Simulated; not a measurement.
**ZrPbO3 in I4/mcm, a phase reached by a soft mode: a soft mode frozen in**

Wanted: the energy along a soft mode of ZrPbO3 in I4/mcm, a phase reached by a soft mode and the structure at the end.

Main program and level: unnamed code; DFT LDA, scalar-relativistic, plane waves, PAW; PAW set soft_1.

The structure was built from a prototype and need not be the compound's stable phase.

## 1. The structure

Symmetry: I4/mcm, No. 140, tetragonal system. Conventional cell: a = 5.720 Å, b = 5.720 Å, c = 8.303 Å, α = 90.00°, β = 90.00°, γ = 90.00°. Nearest to Pb lie 4 O at 2.59 Å. Nearest to Zr lie 6 O at 2.08 Å. Nearest to O lie 2 Zr at 2.08 Å and 2 Pb at 2.59 Å. Nearest to O lie 2 Zr at 2.08 Å. Farther neighbours and most contacts between anions are not listed.

Structure file:

```cif
data_structure
_symmetry_space_group_name_H-M 'I4/mcm'
_symmetry_Int_Tables_number 140
_cell_length_a 5.7203
_cell_length_b 5.7203
_cell_length_c 8.3035
_cell_angle_alpha 90.000
_cell_angle_beta 90.000
_cell_angle_gamma 90.000
_cell_volume 271.71
loop_
_atom_site_label
_atom_site_type_symbol
_atom_site_symmetry_multiplicity
_atom_site_Wyckoff_symbol
_atom_site_fract_x
_atom_site_fract_y
_atom_site_fract_z
_atom_site_occupancy
Pb1 Pb 4 b 0.00000 0.50000 0.25000 1
Zr1 Zr 4 c 0.00000 0.00000 0.00000 1
O1 O 8 h 0.19191 0.69191 0.00000 1
O2 O 4 a 0.50000 0.50000 0.25000 1
```

## 2. Modes at Γ

This phase was reached earlier by freezing in an unstable mode of a structure of higher symmetry and relaxing. Its zone-centre modes can show that it is still unstable.

File input.yaml:

```yaml
crystal:
  lattice:
    - [-2.8601501843, 2.8601501843, 4.1517477486]
    - [2.8601501843, -2.8601501843, 4.1517477486]
    - [2.8601501843, 2.8601501843, -4.1517477486]
  atoms:
    - { symbol: Pb, position: [0.75, 0.25, 0.5] }
    - { symbol: Pb, position: [0.25, 0.75, 0.5] }
    - { symbol: Zr, position: [0.0, 0.0, 0.0] }
    - { symbol: Zr, position: [0.5, 0.5, 0.0] }
    - { symbol: O, position: [0.6919149184, 0.1919149184, 0.8838298368] }
    - { symbol: O, position: [0.3080850816, 0.8080850816, 0.1161701633] }
    - { symbol: O, position: [0.75, 0.75, 0.0] }
    - { symbol: O, position: [0.25, 0.25, 0.0] }
    - { symbol: O, position: [0.1919149184, 0.3080850816, 0.5] }
    - { symbol: O, position: [0.8080850816, 0.6919149184, 0.5] }
kpoints:
  mp_grid: { grid: [8, 8, 8] }
hamiltonian:
  xc: lda
  pseudopotentials: { kind: paw, paw: { folder: soft_1 }, xc_functional: pbe }
scf:
  occupations: { method: fixed }
output:
  eigenvalues: true
phonons:
  method: dfpt
  dielectric: true
  rigid_motions: translations
```

On the command line:

```
$ dft run input.yaml --threads 4 --pin off --max-ram 16384MiB --backend cpu --events-out ev --progress --plain --runs-dir out
```

Numbers of over 12 decimals in the logs are rounded to 6 here.

The log of the run:

```text
Engine: dft, aarch64-unknown-linux-gnu
Pseudopotentials: kind: paw
Pseudopotential: Pb, paw, valence charge 14, recommended cutoff 420 eV (normal), soft_1/Pb.paw
Pseudopotential: Zr, paw, valence charge 12, recommended cutoff 420 eV (normal), soft_1/Zr.paw
Pseudopotential: O, paw, valence charge 6, recommended cutoff 420 eV (normal), soft_1/O.paw
Functional definition: SPW92
  exchange = slater_x
  correlation = pw_c
Crystal: 10 atoms, lattice volume = 135.853 Å³
Basis set: ecut = 420 eV, 2677 PW (Γ), exchange–correlation on 80×80×80 points (8 copies of the dense FFT grid, shifted against one another)
Bands: 54, of which v1, the nominal top of the filled ones, is band 44 counted from 1 (43 counted from 0)
Symmetry: 16 space group operations
k-points: 260 of 512 (irreducible under 1 space group operation, time reversal used)
Non-local potential: Pb, projectors of the file, l = 0: 2, l = 1: 2, l = 2: 2, l = 3: 1
Non-local potential: Zr, projectors of the file, l = 0: 3, l = 1: 2, l = 2: 2, l = 3: 1
Non-local potential: O, projectors of the file, l = 0: 2, l = 1: 2, l = 2: 1
PAW form: soft (Blöchl's): semilocal exchange-correlation on the pseudo side does not see the compensation charge
PAW frozen core: Pb, regenerated for the run's functional, and the local potential with it (the file was generated under x = pbe(κ = 0.804, μ = 0.219515), c = pbe(β = 0.066725))
PAW frozen core: Zr, regenerated for the run's functional, and the local potential with it (the file was generated under x = pbe(κ = 0.804, μ = 0.219515), c = pbe(β = 0.066725))
PAW frozen core: O, regenerated for the run's functional, and the local potential with it (the file was generated under x = pbe(κ = 0.804, μ = 0.219515), c = pbe(β = 0.066725))
PAW one-centre angular grid: Pb, 590 points (default); XC on 64 Gauss nodes
PAW one-centre angular grid: Zr, 590 points (default); XC on 64 Gauss nodes
PAW one-centre angular grid: O, 110 points (default); XC on 64 Gauss nodes
Initial density: superposition of atomic densities (chi_scale 0.1, normalization cell, long waves kept (reshape's long-wave potential 0.00 eV rms))
Initial wavefunctions: pseudopotential atomic-orbital guess
Functional: x = slater, c = lda
SCF iter   1: F=—  HF=-34707.295447 eV  |F-HF|=—  |Δ(HF+E_count)|=         —  Δρ=5.43e-2  dr2=6.58e0  ethr=3.10e-3  ⟨swp⟩=5.0  Hψ=44997  notcnv=0  defer=1863
preconditioner: auto → Resta (q_TF=auto, 2.538 Å⁻¹)  ε∞=4.5  [insulator: Δε(μ)=1.985 eV  Ē_g=15.630 eV  n_scr=34 (ndim 8)  ℏωp=29.2 eV  f_vac=0.000  ε∞_Penn≈4.5]
SCF iter   2: F=—  HF=-34705.671474 eV  |F-HF|=—  |Δ(HF+E_count)|=    1.62e0  Δρ=3.08e-2  dr2=1.93e0  ethr=3.10e-3  ⟨swp⟩=2.5  Hψ=24572  notcnv=0  defer=1515
SCF iter   3: F=—  HF=-34705.025292 eV  |F-HF|=—  |Δ(HF+E_count)|=   6.46e-1  Δρ=1.36e-2  dr2=2.73e-1  ethr=2.19e-3  ⟨swp⟩=2.8  Hψ=22530  notcnv=0  defer=1926
SCF iter   4: F=—  HF=-34704.962964 eV  |F-HF|=—  |Δ(HF+E_count)|=   6.23e-2  Δρ=4.44e-3  dr2=1.61e-2  ethr=3.10e-4  ⟨swp⟩=2.5  Hψ=22814  notcnv=0  defer=2064
SCF iter   5: F=—  HF=-34704.960236 eV  |F-HF|=—  |Δ(HF+E_count)|=   2.73e-3  Δρ=6.91e-4  dr2=7.60e-4  ethr=1.83e-5  ⟨swp⟩=2.0  Hψ=21724  notcnv=0  defer=2072
SCF iter   6: F=—  HF=-34704.960248 eV  |F-HF|=—  |Δ(HF+E_count)|=   1.26e-5  Δρ=5.67e-4  dr2=3.45e-4  ethr=8.64e-7  ⟨swp⟩=2.0  Hψ=22749  notcnv=0  defer=2052
SCF iter   7: F=—  HF=-34704.960185 eV  |F-HF|=—  |Δ(HF+E_count)|=   6.39e-5  Δρ=1.22e-4  dr2=2.08e-5  ethr=3.92e-7  ⟨swp⟩=2.0  Hψ=22244  notcnv=0  defer=1929
SCF iter   8: F=—  HF=-34704.960184 eV  |F-HF|=—  |Δ(HF+E_count)|=   1.08e-6  Δρ=2.28e-5  dr2=7.18e-7  ethr=2.36e-8  ⟨swp⟩=2.0  Hψ=19168  notcnv=0  defer=1061
SCF iter   9: F=—  HF=-34704.960183 eV  |F-HF|=—  |Δ(HF+E_count)|=   9.58e-7  Δρ=3.29e-6  dr2=2.14e-8  ethr=8.16e-10  ⟨swp⟩=2.1  Hψ=21709  notcnv=0  defer=879
SCF iter  10: F=—  HF=-34704.960183 eV  |F-HF|=—  |Δ(HF+E_count)|=   4.45e-9  Δρ=9.32e-7  dr2=1.32e-9  ethr=2.43e-11  ⟨swp⟩=2.0  Hψ=23056  notcnv=0  defer=879
SCF iter  11: F=-34704.960183 eV  HF=-34704.960183 eV  |F-HF|=4.37e-11  |Δ(HF+E_count)|=  8.73e-11  Δρ=2.48e-7  dr2=7.79e-11  ethr=1.00e-12  ⟨swp⟩=13.2  Hψ=103452  notcnv=0
SCF 1 converged in 11 iterations: F = -34704.960183 eV  dr2 = 7.79e-11
  greatest PAW one-centre occupation: 0.994 electrons in one spin orbital (limit 2), on the Zr atom at site 3 (counted from 0), in its partial waves of l = 0
NSCF: frozen V_eff on 3 k-points
DFPT response loops at Γ: preconditioner auto → Resta (q_TF=auto, 2.538 Å⁻¹)  ε∞=5.5 (no band partly filled); β = 1.00, the filter's whole step (`scf.mixing.beta` (0.50) is not read by the response loops at its default; to damp them type it under 1.00, their step now; it binds the ground state too); Broyden in place of MSR1
── the response to a field inside a basis, on 8×8×8 k-points: an SCF that follows is theirs, and a resumed run solves both again ──
Bands: 45, of which v1, the nominal top of the filled ones, is band 44 counted from 1 (43 counted from 0)
k-points: 56 of 512
Initial density: handed on by an earlier stage of this run
Initial wavefunctions: pseudopotential atomic-orbital guess (no wavefunctions were taken with the density)
Eigensolver: Dense (56 Hₖ)
SCF iter   1: F=—  HF=-34704.727270 eV  |F-HF|=—  |Δ(HF+E_count)|=         —  Δρ=5.54e-4  dr2=1.07e-4  ethr=1.00e-1
preconditioner: auto → Resta (q_TF=auto, 2.538 Å⁻¹)  ε∞=5.2  [insulator: Δε(μ)=2.145 eV  Ē_g=14.294 eV  n_scr=34 (ndim 8)  ℏωp=29.2 eV  f_vac=0.000  ε∞_Penn≈5.2]
SCF iter   2: F=—  HF=-34704.727302 eV  |F-HF|=—  |Δ(HF+E_count)|=   3.15e-5  Δρ=2.89e-4  dr2=3.38e-5  ethr=1.21e-7
SCF iter   3: F=—  HF=-34704.727318 eV  |F-HF|=—  |Δ(HF+E_count)|=   1.65e-5  Δρ=1.24e-4  dr2=1.13e-5  ethr=3.84e-8
SCF iter   4: F=—  HF=-34704.727316 eV  |F-HF|=—  |Δ(HF+E_count)|=   1.70e-6  Δρ=1.42e-5  dr2=1.34e-7  ethr=1.28e-8
SCF iter   5: F=-34704.727316 eV  HF=-34704.727316 eV  |F-HF|=7.43e-8  |Δ(HF+E_count)|=   4.05e-8  Δρ=9.19e-6  dr2=8.99e-8  ethr=1.53e-10
SCF 1 converged in 5 iterations: F = -34704.727316 eV  dr2 = 8.99e-8
DFPT response loops at Γ: preconditioner auto → Resta (q_TF=auto, 2.538 Å⁻¹)  ε∞=5.3 (no band partly filled); β = 1.00, the filter's whole step (`scf.mixing.beta` (0.50) is not read by the response loops at its default; to damp them type it under 1.00, their step now; it binds the ground state too); Broyden in place of MSR1
SCF converged after 11 iterations
Free energy (F): -34704.960183 eV
Harris-Foulkes:  -34704.960183 eV  (|F-HF|=4.37e-11)
Internal energy: -34704.960183 eV  (E = F + TS)
E sigma→0 (E₀):  -34704.960183 eV
Fermi energy:    10.564274 eV
--- Per-component energies (eV) ---
  E_band       = -193.157360
  E_kinetic    = 2227.427588
  E_local      = -4666.106476  (includes V_loc(G=0)·N_el)
  E_nonlocal   = 1096.225211
  E_hartree    = 1665.884363
  E_xc         = -1145.695426
  E_vxc        = -1194.783259  (∫ρ·V_xc dr)
  E_paw        = -26796.251828  (= ΣΔE_a)
  E_vpaw       = -987.693716  (= ΣTr[D̂ρ^β])
  E_aug_tail   = 0.004648  (compensation charges beyond the density's cutoff)
  E_ewald      = -7087.615345
  E_core_change = 1.167081  (= ΣΔE_core)
  E_smearing   = -0.000000  (= −TS)
  E_closure    = 0.000000  (closes the sum)
  Σ components = -34704.960183   (vs F -34704.960183, Δ=0.00e0)
--- Band table (eV; the first three rows and the last of 260) ---
  k-point 0: bands = [... 40 lower, 9.6291, 9.6705, 9.7416, 9.7416, 13.6719, 13.6719, 14.0468, 16.1471, ... 6 higher]
  k-point 1: bands = [... 40 lower, 9.5532, 9.6506, 9.7975, 9.8127, 13.6586, 13.9662, 14.3062, 15.7409, ... 6 higher]
  k-point 2: bands = [... 40 lower, 9.4770, 9.5226, 9.7390, 9.8513, 13.6299, 14.4092, 14.6013, 14.7871, ... 6 higher]
  k-point 259: bands = [... 40 lower, 9.1067, 9.5981, 9.5981, 10.5643, 14.0486, 14.3177, 14.6442, 14.6442, ... 6 higher]
--- Phonons (Γ-DFPT): 8 representative perturbations + reference, on 260 of 512 k-points (Σ response iterations 31) ---
  k mesh reduced under 1 symmetry operation, with k and −k counted as one. Each operation leaves every solved perturbation unchanged. A smaller set is not considered because the run solves the response to a homogeneous field
  ASR residual: 9.964e-5 → 0.000e0 eV/Å²; symmetrization residual: 6.024e-6 eV/Å²
  ASR residual per site (eV/Å²): 5.94e-5 5.94e-5 8.88e-5 8.88e-5 9.96e-5 9.96e-5 9.54e-5 9.54e-5 9.96e-5 9.96e-5
  Γ frequencies (cm⁻¹): -100.63 -100.63 -89.89 -62.08 -62.08 0.00 0.00 0.00 58.36 76.16 76.16 160.98 160.98 166.64 203.27 203.27 236.53 265.47 292.46 298.45 298.45 303.66 303.66 343.46 499.24 499.24 527.12 566.14 569.92 798.79
  ε∞ (high-frequency dielectric tensor):
        6.650695    -0.000000     0.000000
       -0.000000     6.650695    -0.000000
        0.000000    -0.000000     6.879337
  softest optical mode at Γ: -100.63 cm⁻¹; the repairs (sum rule, projections) moved no ω² at Γ by more than (2.25 cm⁻¹)²
  Born effective charges Z* (e; rows j = field, columns β = displacement):
    site 0:
         3.39624    0.00000   -0.00000
         0.00000    3.39624    0.00000
         0.00000   -0.00000    4.39003
    site 1:
         3.39624    0.00000    0.00000
         0.00000    3.39624    0.00000
         0.00000    0.00000    4.39003
    site 2:
         5.93363   -0.02235    0.00000
         0.02235    5.93363   -0.00000
         0.00000    0.00000    5.97368
    site 3:
         5.93363    0.02235    0.00000
        -0.02235    5.93363   -0.00000
         0.00000    0.00000    5.97368
    site 4:
        -3.43213    1.11503    0.00000
         1.11503   -3.43213   -0.00000
        -0.00000    0.00000   -2.75627
    site 5:
        -3.43213    1.11503   -0.00000
         1.11503   -3.43213   -0.00000
         0.00000   -0.00000   -2.75627
    site 6:
        -2.46561    0.00000    0.00000
         0.00000   -2.46561   -0.00000
         0.00000   -0.00000   -4.85117
    site 7:
        -2.46561    0.00000    0.00000
         0.00000   -2.46561   -0.00000
        -0.00000    0.00000   -4.85117
    site 8:
        -3.43213   -1.11503   -0.00000
        -1.11503   -3.43213    0.00000
         0.00000    0.00000   -2.75627
    site 9:
        -3.43213   -1.11503    0.00000
        -1.11503   -3.43213    0.00000
        -0.00000    0.00000   -2.75627
  Z* charge neutrality: 1.641e-2 e pre-enforcement
  solved inside a basis spanned on kpoints, on 8×8×8 k-points, its susceptibility summed on 12×12×14: ε∞ is read to err by 2.7e-2, Z* by 2.6e-2 e (field_mesh: kpoints solves on kpoints); Z* is corrected for what the basis lacks
  optical modes at Γ without the LO–TO term, one row a degenerate level:
      ω (cm⁻¹)  modes    IR ((D/Å)²/amu)
       -100.63      2             0.0000
        -89.89      1            55.4119
        -62.08      2            65.6074
         58.36      1             0.0000
         76.16      2             0.0000
        160.98      2            32.5285
        166.64      1            33.8250
[...]
optical modes at Γ + LO–TO along q̂ = [1.0000, 0.0000, 0.0000]:
      ω (cm⁻¹)  modes    IR ((D/Å)²/amu)
[...]
optical modes at Γ + LO–TO along q̂ = [0.0000, 1.0000, 0.0000]:
      ω (cm⁻¹)  modes    IR ((D/Å)²/amu)
[...]
optical modes at Γ + LO–TO along q̂ = [0.0000, 0.0000, 1.0000]:
      ω (cm⁻¹)  modes    IR ((D/Å)²/amu)
[...]
236.53      1             0.0000
        265.47      1             0.0000
        292.46      1             0.0000
        298.45      2            13.9148
        303.66      2             0.0000
        343.46      1             0.0000
        359.04      1            23.1925
        499.24      2            79.7900
        566.14      1             0.0000
        569.92      1             0.0000
        680.07      1           110.1413
        798.79      1             0.0000
```

The job ended after 15 min (4 threads of Arm Neoverse V1, shared host; peak memory 6.9 GiB; 58 min of CPU time).

In the SCF lines HF is the Harris–Foulkes energy and dr2 the Hartree energy of the density residual, in eV; the loop may stop once dr2 is under the threshold and the program's other checks hold. Hψ counts applications of the Hamiltonian.

Numbers from this step:

| Item | Value |
| --- | --- |
| gap on the k-mesh | 2.013 eV |
| volume per atom | 13.59 Å³ |
| sum-rule residual before enforcement | 9.96e-5 eV/Å² |
| miss of the charge sum rule | 0.01641 e |
| estimated error of the dielectric tensor | 0.02694 |
| estimated error of the Born charges | 0.02649 e |
| point group | 4/mmm |
| highest optical mode at the zone centre (no LO-TO term) | 798.8 cm⁻¹ |
| lowest optical zone-centre mode | -100.6 cm⁻¹ |
| mean high-frequency dielectric constant | 6.727 |
| largest Born charge (third of the trace) | 5.947 e |
| top of the zone-centre spectrum with the field | 798.8 cm⁻¹ |

Without the LO-TO term. Patterns of degenerate modes are one choice out of their space. The modes at Γ (shares of kinetic energy by element, %) (negative means imaginary):

| mode | frequency (cm⁻¹) | symmetry | Pb % | Zr % | O % |
| --- | --- | --- | --- | --- | --- |
| 1 | -100.6 | Eg | 17 | 0 | 83 |
| 2 | -100.6 | Eg | 17 | 0 | 83 |
| 3 | -89.9 | A2u | 28 | 5 | 67 |
| 4 | -62.1 | Eu | 27 | 7 | 65 |
| 5 | -62.1 | Eu | 27 | 7 | 65 |
| 6 | 0.0 | acoustic | 60 | 26 | 14 |
| 7 | 0.0 | acoustic | 60 | 26 | 14 |
| 8 | 0.0 | acoustic | 60 | 26 | 14 |
| 9 | 58.4 | B2g | 99 | 0 | 1 |
| 10 | 76.2 | Eg | 81 | 0 | 19 |
| 11 | 76.2 | Eg | 81 | 0 | 19 |
| 12 | 161.0 | Eu | 12 | 53 | 34 |
| 13 | 161.0 | Eu | 12 | 53 | 34 |
| 14 | 166.6 | A2u | 12 | 65 | 23 |
| 15 | 203.3 | Eu | 0 | 19 | 80 |
| 16 | 203.3 | Eu | 0 | 19 | 80 |
| 17 | 236.5 | B1u | 0 | 0 | 100 |
| 18 | 265.5 | A1g | 0 | 0 | 100 |
| 19 | 292.5 | A1u | 0 | 100 | 0 |
| 20 | 298.4 | Eu | 0 | 90 | 9 |
| 21 | 298.4 | Eu | 0 | 90 | 9 |
| 22 | 303.7 | Eg | 1 | 0 | 99 |
| 23 | 303.7 | Eg | 1 | 0 | 99 |
| 24 | 343.5 | B2g | 1 | 0 | 99 |
| 25 | 499.2 | Eu | 0 | 4 | 96 |
| 26 | 499.2 | Eu | 0 | 4 | 96 |
| 27 | 527.1 | A2u | 0 | 4 | 96 |
| 28 | 566.1 | B1g | 0 | 0 | 100 |
| 29 | 569.9 | A2g | 0 | 0 | 100 |
| 30 | 798.8 | A2g | 0 | 0 | 100 |

Displacements in mode 1 (-100.6 cm⁻¹), the largest set to 1:
```
Pb1  0.16  0.12  0.00
Pb2 -0.16 -0.12  0.00
Zr3  0.00  0.00  0.00
Zr4  0.00  0.00  0.00
O5   0.00  0.00 -0.95
O6   0.00  0.00  0.95
O7  -1.00  0.77  0.00
O8   1.00 -0.77  0.00
O9   0.00  0.00 -0.12
O10  0.00  0.00  0.12
```

Displacements in mode 3 (-89.9 cm⁻¹), the largest set to 1:
```
Pb1  0.00  0.00 -0.27
Pb2  0.00  0.00 -0.27
Zr3  0.00  0.00  0.18
Zr4  0.00  0.00  0.18
O5   0.00  0.00  1.00
O6   0.00  0.00  1.00
O7   0.00  0.00  0.49
O8   0.00  0.00  0.49
O9   0.00  0.00  1.00
O10  0.00  0.00  1.00
```

Before it was imposed, the acoustic sum rule was missed by 1.0e-4 eV/Å² and the charge sum rule by 0.016 e. Small misses are needed for a sound result but don't prove that mesh and cutoff are converged. The lowest optical mode is imaginary, 100.6i cm⁻¹, so the energy falls along it.

## 3. The mode frozen in, largest atomic shift 0 Å

The mode followed lies at Γ with frequency 100.6i cm⁻¹ and is 2-fold degenerate, the softest among the wavevectors solved. At small amplitude the distorted cell has space group no. 15 by a symmetry search on the positions. The undistorted cell that holds it gives the zero of energy on the same k mesh.

Edit input.yaml of step 2 so:

```diff
@@ -22,8 +22,6 @@
 scf:
-  occupations: { method: fixed }
+  occupations: { method: gaussian, width: 0.02 }
 output:
+  forces: true
+  stress: true
   eigenvalues: true
-phonons:
-  method: dfpt
-  dielectric: true
-  rigid_motions: translations
```

The log of the run:

```text
[...]
Crystal: 10 atoms, lattice volume = 135.853 Å³
Basis set: ecut = 420 eV, 2677 PW (Γ)
Bands: 54, of which v1, the nominal top of the filled ones, is band 44 counted from 1 (43 counted from 0)
Symmetry: 16 space group operations
[...]
k-points: 59 of 512
[...]
k-point 0: bands = [... 40 lower, 9.6290, 9.6705, 9.7416, 9.7416, 13.6719, 13.6719, 14.0468, 16.1471, ... 4 higher]
  k-point 1: bands = [... 40 lower, 9.5531, 9.6505, 9.7974, 9.8126, 13.6586, 13.9662, 14.3062, 15.7408, ... 4 higher]
  k-point 2: bands = [... 40 lower, 9.4769, 9.5226, 9.7390, 9.8513, 13.6299, 14.4092, 14.6013, 14.7871, ... 4 higher]
  k-point 58: bands = [... 40 lower, 9.1067, 9.5981, 9.5981, 10.5642, 14.0486, 14.3176, 14.6442, 14.6442, ... 4 higher]
[key lines of the parts left out:]
SCF converged after 8 iterations
Free energy (F): -34704.960177 eV
Fermi energy:    11.570654 eV
P = ⅓ Tr σ = -0.0065 GPa (-0.065 kbar)
```

The job ended after 7.1 s (4 threads; peak memory 0.65 GiB).

This step gave:

```
pressure                         : -0.006480 GPa
energy from the undistorted cell : 0 meV/atom
```

At this level the gap is 2.01 eV on the k-mesh of the self-consistent run, which can miss the band edges.

## 4. The mode frozen in, largest atomic shift 0.22 Å

The atoms are moved along the unstable eigenvector, the largest shift by 0.22 Å, with the cell fixed.

input.yaml, the sections that differ from step 3:

```yaml
crystal:
  lattice:
    - [-2.8601501843, 2.8601501843, 4.1517477486]
    - [2.8601501843, -2.8601501843, 4.1517477486]
    - [2.8601501843, 2.8601501843, -4.1517477486]
  atoms:
    - { symbol: Pb, position: [0.743829259, 0.25, 0.493829259] }
    - { symbol: Pb, position: [0.256170741, 0.75, 0.506170741] }
    - { symbol: Zr, position: [0.0, 0.0, 0.0] }
    - { symbol: Zr, position: [0.5, 0.5, 0.0] }
    - { symbol: O, position: [0.7061151929, 0.2061151929, 0.8838298368] }
    - { symbol: O, position: [0.2938848071, 0.7938848071, 0.1161701633] }
    - { symbol: O, position: [0.7115404811, 0.75, -0.0384595189] }
    - { symbol: O, position: [0.2884595189, 0.25, 0.0384595189] }
    - { symbol: O, position: [0.1777146439, 0.2938848071, 0.5] }
    - { symbol: O, position: [0.8222853561, 0.7061151929, 0.5] }
# kpoints, hamiltonian, scf, output: as in step 3
```

The log of the run:

```text
[...]
Crystal: 10 atoms, lattice volume = 135.853 Å³
Basis set: ecut = 420 eV, 2677 PW (Γ)
Bands: 54, of which v1, the nominal top of the filled ones, is band 44 counted from 1 (43 counted from 0)
Symmetry: 4 space group operations
[...]
k-points: 150 of 512
[...]
k-point 0: bands = [... 40 lower, 9.6150, 9.6825, 9.7448, 9.7659, 13.6577, 13.6636, 14.0102, 16.0767, ... 4 higher]
  k-point 1: bands = [... 40 lower, 9.5496, 9.6414, 9.7169, 9.8964, 13.6508, 13.9532, 14.2662, 15.7594, ... 4 higher]
  k-point 2: bands = [... 40 lower, 9.4442, 9.5529, 9.6254, 9.9553, 13.6273, 14.4648, 14.6198, 14.7590, ... 4 higher]
  k-point 149: bands = [... 40 lower, 9.0255, 9.5474, 9.5757, 10.6287, 13.9725, 14.2969, 14.6278, 14.6362, ... 4 higher]
[key lines of the parts left out:]
SCF converged after 8 iterations
Free energy (F): -34704.993702 eV
Fermi energy:    11.701625 eV
P = ⅓ Tr σ = -0.2669 GPa (-2.669 kbar)
```

It took 18 s on 4 threads; peak memory 0.98 GiB.

This step gave:

```yaml
pressure: -0.2669 GPa
gap_on_the_k_mesh: 2.146 eV
energy_from_the_undistorted_cell: -3.352 meV/atom
```

The energy, extrapolated to zero smearing, is -3.35 meV/atom against the undistorted cell.

The run ends at a pressure of -0.27 GPa, with forces up to 0.19 eV/Å.

[end of part 1 of 3]

[Logs are printed without paths, hosts, clocks, repeated set-up lines and the standing remarks that a program may print on its own settings, such as how far it seeks lower states.]

[Hosts, paths, dates, database ids (printed as entryN), source tags and the programs' standing remarks are cut or masked in the printed files.]
